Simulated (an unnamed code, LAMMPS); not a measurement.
# K+ triflate in vinylene carbonate and dimethyl carbonate and a fluorinated ether (TTE) at 260 K (149 atoms): a short ab initio trajectory, part 3 of 3

How do the atoms of K+ triflate in vinylene carbonate and dimethyl carbonate and a fluorinated ether (TTE) at 260 K (149 atoms) move, and what local order do they keep?

unnamed code; Kohn-Sham DFT, PBE+D3(BJ), PAW (set soft_2), plane waves.

The cell: 35 F, 42 C, 28 O, 42 H, 1 S and 1 K. The network of contacts between molecules at the start is that of the classical potential that made the cell. The density was typed from a rule of thumb and may lie off the real one at this temperature. Sampling is at Γ alone, for a cell whose shortest periodic width is 12 Å.

So far. Step 4 (Dynamics started at 260 K): Over the second half of 75 fs the temperature averages 326 K with swings of 17 K r.m.s. The conserved energy stays within 0.086 meV/atom, peak to peak. From first frame to last H has the largest mean square displacement, 0.26 Å² at the end; the farthest move is 1.03 Å. The mean temperature of 326 K lies well off the 260 K of the input, so the thermostat hasn't yet brought the run to equilibrium. The run spans 0.07 ps, too short for its means to be equilibrium values.

## 6. Single point at the last frame

The last frame is solved once more, with the analyses that the dynamics left out.

The input, input.yaml:

```yaml
crystal:
  lattice:
    - [12.47344, 0.0, 0.0]
    - [0.0, 12.47344, 0.0]
    - [0.0, 0.0, 12.47344]
  atoms:
    - { symbol: F, position: [0.66067, 0.48992, 0.95386] }
    - { symbol: C, position: [0.598, 0.57373, 0.92018] }
    - { symbol: F, position: [0.56168, 0.62349, 0.01449] }
    - { symbol: C, position: [0.50315, 0.52768, 0.85595] }
    - { symbol: F, position: [0.44519, 0.45327, 0.92429] }
    - { symbol: F, position: [0.54104, 0.46368, 0.7697] }
    - { symbol: O, position: [0.43739, 0.60462, 0.81643] }
    - { symbol: C, position: [0.34495, 0.57084, 0.75767] }
    - { symbol: C, position: [0.30514, 0.664, 0.68925] }
    - { symbol: F, position: [0.20042, 0.6474, 0.66291] }
    - { symbol: F, position: [0.36047, 0.65978, 0.58985] }
    - { symbol: C, position: [0.30957, 0.77481, 0.73345] }
    - { symbol: F, position: [0.26411, 0.77612, 0.83376] }
    - { symbol: F, position: [0.24149, 0.84011, 0.6759] }
    - { symbol: H, position: [0.6487, 0.63045, 0.87813] }
    - { symbol: H, position: [0.37076, 0.51035, 0.70016] }
    - { symbol: H, position: [0.28903, 0.53934, 0.8166] }
    - { symbol: H, position: [0.38588, 0.81457, 0.73788] }
    - { symbol: F, position: [0.19324, 0.82193, 0.0782] }
    - { symbol: C, position: [0.2728, 0.89732, 0.071] }
    - { symbol: F, position: [0.2568, 0.94528, 0.97546] }
    - { symbol: C, position: [0.38179, 0.8436, 0.0891] }
    - { symbol: F, position: [0.38679, 0.75856, 0.02311] }
    - { symbol: F, position: [0.37408, 0.80448, 0.19392] }
    - { symbol: O, position: [0.45974, 0.91886, 0.0835] }
    - { symbol: C, position: [0.56753, 0.88284, 0.09251] }
    - { symbol: C, position: [0.62287, 0.87931, 0.98649] }
    - { symbol: F, position: [0.54903, 0.86392, 0.90474] }
    - { symbol: F, position: [0.68501, 0.78978, 0.97902] }
    - { symbol: C, position: [0.69244, 0.9773, 0.94746] }
    - { symbol: F, position: [0.6241, 0.06612, 0.94541] }
    - { symbol: F, position: [0.73031, 0.95973, 0.84799] }
    [... 111 atom lines left out ...]
    - { symbol: O, position: [0.36119, 0.06473, 0.49411] }
    - { symbol: C, position: [0.4052, 0.87842, 0.42113] }
    - { symbol: F, position: [0.31621, 0.82797, 0.39021] }
    - { symbol: F, position: [0.49657, 0.83352, 0.37064] }
    - { symbol: F, position: [0.42221, 0.86563, 0.52961] }
    - { symbol: K, position: [0.44297, 0.20046, 0.19275] }
kpoints:
  mp_grid: { grid: [1, 1, 1] }
hamiltonian:
  xc: pbe
  dispersion: d3bj
scf:
  occupations: { method: gaussian, width: 0.05 }
output:
  forces: true
  stress: true
  populations: true
  dos:
    method: { smearing: { sigma: 0.15 } }
    de: 0.1
    projected: { site_lists: { C: [C], F: [F], H: [H], K: [K], O: [O] } }
  eigenvalues: true
  write_density: true
  write_potential: true
  volumetric_format: npy
```

Run with:

```
$ dft run input.yaml --threads 4 --pin off --max-ram 8192MiB --backend cpu --events-out ev --progress --plain --runs-dir out
```

Numbers of over 12 decimals in the logs are rounded to 6 here.

Output:

```text
[...]
Crystal: 149 atoms, lattice volume = 1940.701 Å³
Basis set: ecut = 420 eV, 37993 PW (Γ), exchange–correlation on 180×180×180 points (8 copies of the dense FFT grid, shifted against one another)
Bands: 468, of which v1, the nominal top of the filled ones, is band 319 counted from 1 (318 counted from 0)
Symmetry: 1 space group operations
[...]
k-points: 1
[...]
SCF iter   1: F=—  HF=-57794.452121 eV  |F-HF|=—  |Δ(HF+E_count)|=         —  Δρ=6.32e-3  dr2=7.94e-1  ethr=1.77e-3  ⟨swp⟩=5.0  Hψ=1955  notcnv=0  defer=109
[...]
SCF iter  11: F=-57794.246847 eV  HF=-57794.246847 eV  |F-HF|=2.18e-8  |Δ(HF+E_count)|=   5.91e-8  Δρ=1.21e-6  dr2=3.34e-8  ethr=1.57e-11  ⟨swp⟩=19.0  Hψ=4093  notcnv=0
SCF 1 converged in 11 iterations: F = -57794.246847 eV  dr2 = 3.34e-8
[...]
WARN: The output density's exchange-correlation potential varies sharply where the density is thin. Do not read a vacuum level from v_tot or v_xc, or from such a field of the output density. On a cell that repeats whose density bears no net charge and no dipole along the vacuum's axis use v_es (v_loc + v_h of the components); [...]
SCF converged after 11 iterations
Free energy (F): -57794.246847 eV
[...]
Internal energy: -57794.246847 eV  (E = F + TS)
E sigma→0 (E₀):  -57794.246847 eV
Fermi energy:    1.889941 eV
[...]
--- Forces (eV/Å), atoms counted from 1 ---
  atom   1  F     -0.18223019     0.03978523    -0.28218431
  atom   2  C     -0.03360234    -0.11787434     1.62904711
  atom   3  F     -0.04679746    -0.66401280    -1.26347354
  atom   4  C     -1.48473799    -1.45237126    -0.76667031
  atom   5  F      0.98094542     1.19995064    -1.05430516
  atom   6  F     -0.15462301     0.61390719     1.36949377
  atom   7  O      1.15351636     0.42210870     0.95584898
  atom   8  C      0.54789840    -0.28783614    -0.01151933
  atom   9  C      0.00052526    -1.28453410    -1.74879547
  atom  10  F     -0.28714044    -0.57426669     0.15278576
  atom  11  F     -0.71097990     0.18242120     1.13374523
  atom  12  C     -1.20514331     1.89783693     0.85705874
  atom  13  F      0.37603174    -0.63617463     0.21874469
  atom  14  F      0.42004149    -0.02063010    -0.56908448
[...]
atom 148  F     -0.43211281    -0.21466690    -1.06690122
  atom 149  K     -0.09688121     0.26403161     0.11547064
  max |Σ_I F_I| component: 5.62e-5 eV/Å
--- Stress (GPa, compression-positive) ---
        0.042543       0.548658      -0.193864
        0.548658      -0.360865       1.098406
       -0.193864       1.098406      -1.731608
  P = ⅓ Tr σ = -0.6833 GPa (-6.833 kbar)
--- Band table (eV) ---
[...]
--- Löwdin populations: 149 sites ---
  site symbol       q [e]
     0      F      7.2414
     1      C      3.5297
     2      F      7.2533
[...]
148      K      8.1632
  spilling = 0.011417 (of n_electrons = 638.000000)
```

Elapsed: 37 s, on 4 threads of Arm Neoverse V2, shared host; peak memory 2.8 GiB; 2.3 min of CPU time.

The program notes that the exchange-correlation potential is rough where the density is thin.

Numbers from this run:

| Item | Value |
| --- | --- |
| free energy | -57794.2468 eV |
| free energy per atom | -387.8809 eV/atom |
| SCF cycles | 11 |
| pressure | -0.6833 GPa |
| r.m.s. force component | 0.9214 eV/Å |
| longest force | 4.647 eV/Å |
| Fermi energy | 1.89 eV |
| gap (highest filled to lowest empty level) | 4.338 eV |
| spilling of the projection | 0.01142 |

Neighbours are counted within 1.85 Å (C-C), 1.34 Å (C-H), 1.62 Å (C-F), 1.73 Å (C-O), 2.21 Å (C-S), 3.48 Å (O-K), 1.93 Å (O-S), the cutoffs taken from the dynamics.

Length of the force by element and coordination:

| element | coordination | atoms | mean length of the force (eV/Å) | spread | least | most |
| --- | --- | --- | --- | --- | --- | --- |
| C | all | 42 | 1.93 | 0.923 | 0.301 | 4.65 |
| C | 3 | 15 | 2.11 | 1.21 | 0.301 | 4.65 |
| C | 4 | 27 | 1.82 | 0.698 | 0.498 | 3.13 |
| F | all | 35 | 0.915 | 0.434 | 0.143 | 1.87 |
| H | all | 42 | 0.953 | 0.405 | 0.298 | 2.02 |
| K | all | 1 | 0.304 | 0 | 0.304 | 0.304 |
| O | all | 28 | 1.58 | 0.950 | 0.301 | 4.19 |
| O | 1 | 4 | 2.80 | 1.08 | 1.16 | 4.19 |
| O | 2 | 24 | 1.38 | 0.757 | 0.301 | 3.86 |
| S | all | 1 | 3.36 | 0 | 3.36 | 3.36 |

Löwdin charges by element and coordination (they lack the spilled electrons, 0.049 e an atom on average):

| element | coordination | atoms | mean charge (e) | spread | least | most |
| --- | --- | --- | --- | --- | --- | --- |
| C | all | 42 | 0.316 | 0.359 | -0.231 | 0.760 |
| C | 3 | 15 | 0.353 | 0.329 | 0.0287 | 0.716 |
| C | 4 | 27 | 0.296 | 0.373 | -0.231 | 0.760 |
| F | all | 35 | -0.247 | 0.0222 | -0.302 | -0.194 |
| H | all | 42 | 0.224 | 0.0205 | 0.170 | 0.262 |
| K | all | 1 | 0.837 | 0 | 0.837 | 0.837 |
| O | all | 28 | -0.353 | 0.172 | -0.791 | -0.196 |
| O | 1 | 4 | -0.511 | 0.151 | -0.772 | -0.413 |
| O | 2 | 24 | -0.326 | 0.161 | -0.791 | -0.196 |
| S | all | 1 | 2.30 | 0 | 2.30 | 2.30 |

States in the cell by windows of 1 eV, zero at the Fermi level; the larger projections on atomic orbitals stand beside the total:

| from (eV) | to (eV) | total | F p | C p | O p | H s |
| --- | --- | --- | --- | --- | --- | --- |
| -14 | -13 | 18.3 | 2.1 | 1.1 | 1.8 | 2.1 |
| -13 | -12 | 23.8 | 5.6 | 5.3 | 5.4 | 1.2 |
| -12 | -11 | 21.2 | 7.4 | 7.2 | 2.9 | 0.7 |
| -11 | -10 | 44.8 | 21.1 | 12.9 | 3.3 | 2.4 |
| -10 | -9 | 46.5 | 16.9 | 14.0 | 7.9 | 3.6 |
| -9 | -8 | 34.5 | 3.8 | 11.8 | 11.9 | 3.9 |
| -8 | -7 | 49.2 | 25.1 | 6.9 | 10.6 | 2.9 |
| -7 | -6 | 88.9 | 57.8 | 11.0 | 12.8 | 4.2 |
| -6 | -5 | 68.1 | 32.8 | 8.7 | 20.7 | 3.6 |
| -5 | -4 | 33.4 | 9.4 | 6.6 | 13.5 | 2.6 |
| -4 | -3 | 30.4 | 1.2 | 1.8 | 25.3 | 1.5 |
| -3 | -2 | 12.8 | 0.3 | 4.6 | 7.4 | 0.0 |
| -2 | -1 | 0.1 | 0.0 | 0.0 | 0.0 | 0.0 |
| -1 | 1 | 0.0 | 0.0 | 0.0 | 0.0 | 0.0 |
| 1 | 2 | 0.2 | 0.0 | 0.1 | 0.0 | 0.0 |
| 2 | 3 | 22.7 | 0.8 | 13.0 | 4.1 | 1.0 |
| 3 | 4 | 36.0 | 3.3 | 15.3 | 3.7 | 3.1 |
| 4 | 5 | 33.6 | 2.5 | 10.1 | 2.0 | 4.3 |

Between -26 and -14 eV lie 95 more states.

The stored curve holds about 567 of the 638 electrons; the rest, give or take the few that broadening carries across the Fermi level, lie in deeper levels below its range.

Not all projections were asked for or kept, so they needn't add up to the total.

The levels nearest the highest filled one (over half full), pooled over k-points and spins:

| level less the highest filled one (eV) | occupation |
| --- | --- |
| -0.702 | 2 |
| -0.368 | 2 |
| -0.234 | 2 |
| -0.125 | 2 |
| -0.0466 | 2 |
| 0 | 2 |
| 4.34 | 0 |
| 4.67 | 0 |
| 4.71 | 0 |
| 4.75 | 0 |
| 4.88 | 0 |
| 4.93 | 0 |

Valence density in the bc plane at fractional x = 0.395, with atoms of H and C and F and O and S within 0.2 Å of it. It is the smooth field of the valence electrons, not physical close to the nuclei.

Values in units of 1e0 e/Å³, 13 rows by 16 columns, each cell a mean:
```
0.1 0.2 1.0 1.0 0.1 0.0 0.2 0.8 0.2 0.0 0.0 0.3 0.8 0.1 0.0 0.0
1.8 3.0 1.1 0.7 0.2 0.0 0.2 0.5 0.2 0.5 0.3 0.0 0.0 0.0 0.0 0.1
1.4 2.5 0.6 1.2 0.6 0.0 0.0 0.1 0.4 1.8 0.8 0.1 0.1 0.1 0.0 0.1
1.2 1.7 1.5 1.0 0.2 0.0 0.0 0.2 0.7 0.6 0.2 0.1 0.5 0.6 0.0 0.2
0.3 0.3 0.6 1.2 0.2 0.0 0.0 0.1 0.2 0.2 0.9 0.4 0.1 0.1 0.0 0.1
0.2 0.3 0.1 0.1 0.0 0.1 0.3 0.2 0.0 0.2 2.3 0.8 0.1 1.6 1.5 0.1
1.5 2.2 0.2 0.0 0.2 0.9 1.3 0.5 0.0 0.0 0.1 0.0 0.1 1.9 1.9 0.2
0.9 0.9 0.1 0.2 2.9 3.0 0.7 0.1 0.0 0.0 0.0 0.0 0.1 0.9 1.5 1.0
0.9 0.5 0.1 0.1 1.4 1.0 0.1 0.0 0.1 0.1 0.0 0.0 0.1 0.2 0.3 0.5
0.3 0.1 0.2 0.5 0.1 0.0 0.0 0.0 0.3 0.3 0.2 0.1 0.5 0.6 0.0 0.1
0.0 0.0 0.7 1.7 0.3 0.0 0.0 0.0 0.3 0.2 0.1 0.1 3.3 3.4 0.2 0.0
0.0 0.0 0.1 0.2 0.1 0.0 0.0 0.0 0.0 0.0 0.0 0.2 0.8 1.5 0.9 0.2
0.0 0.1 0.5 0.6 0.1 0.0 0.0 0.0 0.0 0.0 0.0 2.3 6.4 1.0 0.4 0.1
```
Columns run along b (12.5 Å), rows up along c (12.5 Å). Atoms in or near the plane, at fractional coordinates: H at (0.81, 0.74), C at (0.84, 0.09), F at (0.76, 0.02), C at (0.36, 0.45), O at (0.30, 0.39), C at (0.07, 0.73), O at (0.06, 0.84), H at (0.22, 0.63), S at (0.03, 0.39), C at (0.88, 0.42).

Electrostatic potential energy in the bc plane at fractional x = 0.395, with atoms of H and C and F and O and S within 0.2 Å of it. With pseudopotentials it is smooth inside the atoms' cores, unlike the true potential.

Ten even steps from '0' (-43 eV) to '9' (6 eV), each cell a mean:
```
99999645999999999999999998668999999
99987557999999966899999999999999999
96345016899999988999999999999999999
71004557789999999998657999999999999
84137876479999999987325899999999999
84126666789999999885468899885689999
61003102799999999767778899873589998
66456313789999999768998889998999998
99999872289999999999998789999999999
99999997789999999999983259999999999
99999999999999899999996579999524899
95259999999755569999999999998302899
73249999998300379999999999998633788
11268999962001489999999999997200374
12048999820047899999999999998511562
11268999974589999999999999999888885
77899999999999999999999999999999998
99999887899999999998889999999999999
99998743579999999977899999842499999
99998632479999999988999999720289999
99999866789999999999999999974347899
99999999999999999999999999861004789
99999999999999999999999995112126899
99999867999999999999999992004788999
```
Columns run along b (12.5 Å; values clipped at the 3rd and 97th percentile), rows up along c (12.5 Å). Atoms in or near the plane, at fractional coordinates: H at (0.81, 0.74), C at (0.84, 0.09), F at (0.76, 0.02), C at (0.36, 0.45), O at (0.30, 0.39), C at (0.07, 0.73), O at (0.06, 0.84), H at (0.22, 0.63), S at (0.03, 0.39), C at (0.88, 0.42).

Mean Löwdin charges: C +0.32, F -0.25, H +0.22, K +0.84, O -0.35, S +2.30 e (they miss 1.1 % of the electrons, so they add up to more than the cell's charge). The largest share in the top eV of filled states is O p (67 % of the projected weight), and in the lowest eV of empty states C p (63 % of the projected weight).

A closer look about C129, which bears the longest force: 13 atoms, nearest first, numbered in the order of the input, with positions taken from that point.

| atom | x | y | z | distance (Å) | bonds | Löwdin charge (e) | Fx | Fy | Fz (eV/Å) |
| --- | --- | --- | --- | --- | --- | --- | --- | --- | --- |
| C129 | 0.00 | 0.00 | 0.00 | 0.00 | 3 | 0.03 | 1.03 | 3.88 | 2.34 |
| H132 | -0.41 | -0.82 | -0.50 | 1.05 | 1 | 0.26 | -0.39 | -1.05 | -0.79 |
| C128 | 0.29 | 1.31 | -0.29 | 1.37 | 3 | 0.06 | -0.61 | -1.10 | 0.51 |
| O130 | 0.11 | -0.08 | 1.43 | 1.44 | 2 | -0.21 | 0.05 | -0.41 | -0.42 |
| H131 | 0.10 | 1.89 | -1.19 | 2.24 | 1 | 0.25 | 0.50 | -0.13 | 0.32 |
| O127 | 0.60 | 2.02 | 0.91 | 2.29 | 2 | -0.21 | -0.37 | -0.70 | -0.70 |
| C126 | 0.44 | 1.14 | 1.95 | 2.30 | 3 | 0.70 | -0.15 | 0.26 | 2.37 |
| O144 | -0.43 | -0.08 | -2.93 | 2.97 | 1 | -0.77 | -0.38 | 1.08 | 0.19 |
| H53 | 2.51 | -1.90 | -0.45 | 3.18 | 1 | 0.25 | -1.20 | 0.45 | 0.42 |
| H18 | -0.12 | -3.20 | 0.11 | 3.20 | 1 | 0.22 | 0.83 | -0.07 | -0.05 |
| O125 | 0.54 | 1.40 | 3.18 | 3.52 | 2 | -0.45 | -0.20 | -0.67 | -3.80 |
| F14 | -1.92 | -2.88 | -0.67 | 3.52 | 1 | -0.25 | 0.42 | -0.02 | -0.57 |
| F148 | 0.33 | -2.56 | -2.49 | 3.59 | 1 | -0.24 | -0.43 | -0.21 | -1.07 |

The column of bonds counts only the pairs C-C within 1.85 Å, C-H within 1.34 Å, C-F within 1.62 Å, C-O within 1.73 Å, C-S within 2.21 Å, O-K within 3.48 Å, O-S within 1.93 Å; other neighbours, such as metal atoms beside each other in a compound, aren't counted, and periodic images can show an atom twice.

## 7. What came out

| Quantity | Value |
| --- | --- |
| mean temperature, second half | 326.1 K |
| temperature swing, second half | 17.22 K |
| mean pressure, second half | 1.036 GPa |
| slope of the conserved energy against time, by least squares | -0.0546 meV/atom/ps |
| free energy per atom | -387.8809 eV/atom |
| pressure | -0.6833 GPa |
| r.m.s. force component | 0.9214 eV/Å |
| gap (highest filled to lowest empty level) | 4.338 eV |
| wall time of the 3 DFT runs | 31 min |

Over the second half of 75 fs the temperature averages 326 K with swings of 17 K r.m.s. The conserved energy stays within 0.086 meV/atom, peak to peak. The mean temperature of 326 K lies well off the 260 K of the input, so the thermostat hasn't yet brought the run to equilibrium. The run spans 0.07 ps, too short for its means to be equilibrium values. With the cutoffs above, 64 % of C atoms have 4, all F atoms have 1, all H atoms have 1 and all K atoms have 6 bonded neighbours. Between filled and empty levels lie 4.34 eV (at Γ alone); a semilocal functional tends to put such gaps too low. In a disordered cell it changes from sample to sample and from frame to frame.

Caveats: The network of contacts between molecules at the start is that of the classical potential that made the cell; DFT moved the atoms only locally, and no bond changed. The pressure of a single frame lacks the kinetic term, about 0.35 GPa here.

[Logs are printed without paths, hosts, clocks, repeated set-up lines and the standing remarks that a program may print on its own settings, such as how far it seeks lower states.]

[Hosts, paths, dates, database ids (printed as entryN), source tags and the programs' standing remarks are cut or masked in the printed files.]
